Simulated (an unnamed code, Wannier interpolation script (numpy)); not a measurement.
# Is honeycomb sheet of Ge topological?

Do the filled bands of honeycomb sheet of Ge carry a topological index?

Main program and level: unnamed code; PBE, plane waves, spinors with spin–orbit coupling.

Report form: the programs' logs are mostly left out.

## Step 1: The starting structure

The cell holds 2 atoms: 2 Ge. Its edges and angles: a = 3.976 Å, b = 3.976 Å, c = 13.700 Å, α = 90.0°, β = 90.0°, γ = 120.0°. own sheet built from covalent radii, 13 A of vacuum; start for a relaxation. Vacuum lies along c.

 

## Step 2: Coarse relaxation

The built sheet is only a guess, so atoms and in-plane cell are relaxed first, cheaply: no spin–orbit coupling and a coarse mesh. The height of the cell is held.

Contents of input.yaml:

```yaml
crystal:
  lattice:
    - [3.976179, 0.0, 0.0]
    - [-1.98809, 3.443472, 0.0]
    - [0.0, 0.0, 13.7]
  atoms:
    - { symbol: Ge, position: [0.33333333, 0.66666667, 0.52554745] }
    - { symbol: Ge, position: [0.66666667, 0.33333333, 0.47445255] }
kpoints:
  mp_grid: { grid: [5, 5, 1] }
scf:
  occupations: { method: fermi_dirac, width: 0.05 }
  max_iter: 100
hamiltonian:
  xc: pbe
relax:
  adjacent_minimum: "off"
  f_tol: 0.05
  max_steps: 40
  cell: { fix: [c, alpha, beta] }
```

On the command line:

```sh
dft run input.yaml --threads 4 --pin off --max-ram 10240MiB --backend cpu --events-out ev --progress --plain --runs-dir out
```

Run time: 2.3 s. Hardware: 4 threads of AMD EPYC 9R14 (Zen 4), shared host; peak memory 0.48 GiB.

Step by step:

```tsv
step	energy less that of the first step (eV)	largest force component (eV/Å)	pressure (GPa)	volume (Å³)
1	0.0000	0.0080	0.59	187.58
2	-0.0151	0.1101	0.16	192.90
3	-0.0172	0.0126	0.02	193.96
4*	-0.0175	0.0125	0.02	193.96
```

Relaxation steps marked * repeat the geometry before them on a plane-wave basis chosen anew for their cell, so energy and pressure can jump there.

Forces are held to the 12 operations that the run works with; a distortion that breaks them can't arise in this run.

```tsv
cell as run	before	after	change
a (Å)	3.976	4.043	+1.7 %
b (Å)	3.976	4.043	+1.7 %
```

The atoms that moved most (Å, along periodic axes as changes of fractional coordinates times the final cell, across vacuum about the mean position):

```tsv
atom	dx	dy	dz	length
Ge1	0.000	0.000	-0.012	0.012
Ge2	0.000	0.000	0.012	0.012
```

Final coordinates:

```
Ge
1.0
     4.04330    0.00000    0.00000
    -2.02165    3.50160    0.00000
     0.00000    0.00000   13.70000
Ge
2
Cartesian
  0.0000 2.3344 7.1884
  2.0217 1.1672 6.5116
```

## Step 3: Relaxation

A finer mesh and a tighter force limit carry the relaxation on; a new start also renews the basis for the changed cell.

Contents of input.yaml:

```yaml
crystal:
  lattice:
    - [4.0433004221, 2.935e-07, 0.0]
    - [-2.0216504653, 3.5016007339, 0.0]
    - [0.0, 0.0, 13.7]
  atoms:
    - { symbol: Ge, position: [0.3333333333, 0.6666666667, 0.5247013878] }
    - { symbol: Ge, position: [0.6666666667, 0.3333333333, 0.4752986122] }
kpoints:
  mp_grid: { grid: [7, 7, 1] }
scf:
  occupations: { method: fermi_dirac, width: 0.05 }
  max_iter: 100
hamiltonian:
  xc: pbe
relax:
  adjacent_minimum: "off"
  f_tol: 0.01
  max_steps: 60
  cell: { fix: [c, alpha, beta] }
```

It took 0.76 s on 4 threads; peak memory 0.5 GiB.

Little changed from the start: no atom moved by 0.005 Å and no cell edge by 0.1 %.

## Step 4: The state with spin–orbit coupling, the unnamed code

Spin–orbit coupling can change the order of the bands, so the run uses two-component states.

input.yaml, the sections that differ from step 3:

```yaml
kpoints:
  mp_grid: { grid: [6, 6, 1] }
  band_path:
    path:
      - [0.0, 0.0, 0.0]
      - [0.5, 0.0, 0.0]
      - [0.3333333333, 0.3333333333, 0.0]
      - [0.0, 0.0, 0.0]
    npoints: 15
scf:
  occupations: { method: fermi_dirac, width: 0.05 }
  n_extra_bands: 10
  max_iter: 120
magnetization:
  noncollinear: true
  spin_orbit: true
output:
  write_bands: true
  eigenvalues: true
checkpoint:
  write: ck
# crystal, hamiltonian: as in step 3
# relax: removed
```

Wall time 6.4 s (4 threads); peak memory 0.86 GiB; 24 s of CPU time.

This step gave:

| Quantity | Value |
| --- | --- |
| Fermi energy | -1.481 eV |
| gap, the smaller of mesh and path | 0.024 eV |

The run, held to time reversal, converged; its Fermi energy lies at -1.48 eV on this program's zero.

## Step 5: Topological invariants

The run restarts from the converged density, follows the filled states over planes of the zone, and reads parities where the symmetry of the state allows it.

input.yaml, the sections that differ from step 4:

```yaml
kpoints:
  mp_grid: { grid: [6, 6, 1] }
checkpoint:
  read: ck
output:
  topological_invariants: true
# crystal, scf, hamiltonian, magnetization: as in step 4
```

Run time: 7.5 s. Hardware: 4 threads; peak memory 0.99 GiB.

Planes of the zone:

```tsv
normal	place	result
b3	centre	ν = 1
```

Odd-parity filled bands at the time-reversal-invariant points:

```tsv
k	odd bands
(0.0, 0.0, 0.0)	12
(0.0, 0.5, 0.0)	14
(0.5, 0.0, 0.0)	14
(0.5, 0.5, 0.0)	14
```

The Z₂ index is 1: the filled bands are those of a quantum spin Hall system, with protected edge states across the direct gap.

## Step 6: Summary of results

```json
{
  "direct gap between filled and empty bands": "open",
  "Z₂ index of the sheet": "1"
}
```

The Z₂ index is 1: the filled bands are those of a quantum spin Hall system, with protected edge states across the direct gap. Semilocal functionals can invert narrow gaps falsely.

[Logs and program files are shortened in this print: banners, set-up blocks, solver, clock and traceback lines can be left out without a mark of their own.]

[Logs are printed without paths, hosts, clocks, repeated set-up lines and the standing remarks that a program may print on its own settings, such as how far it seeks lower states.]

[Hosts, paths, dates, database ids (printed as entryN), source tags and the programs' standing remarks are cut or masked in the printed files.]

[Where a cell is said to come from a database of computed structures, the database is the Materials Project.]

[Lattice constants of own cells that a recipe calls measured were typed without a cited source.]
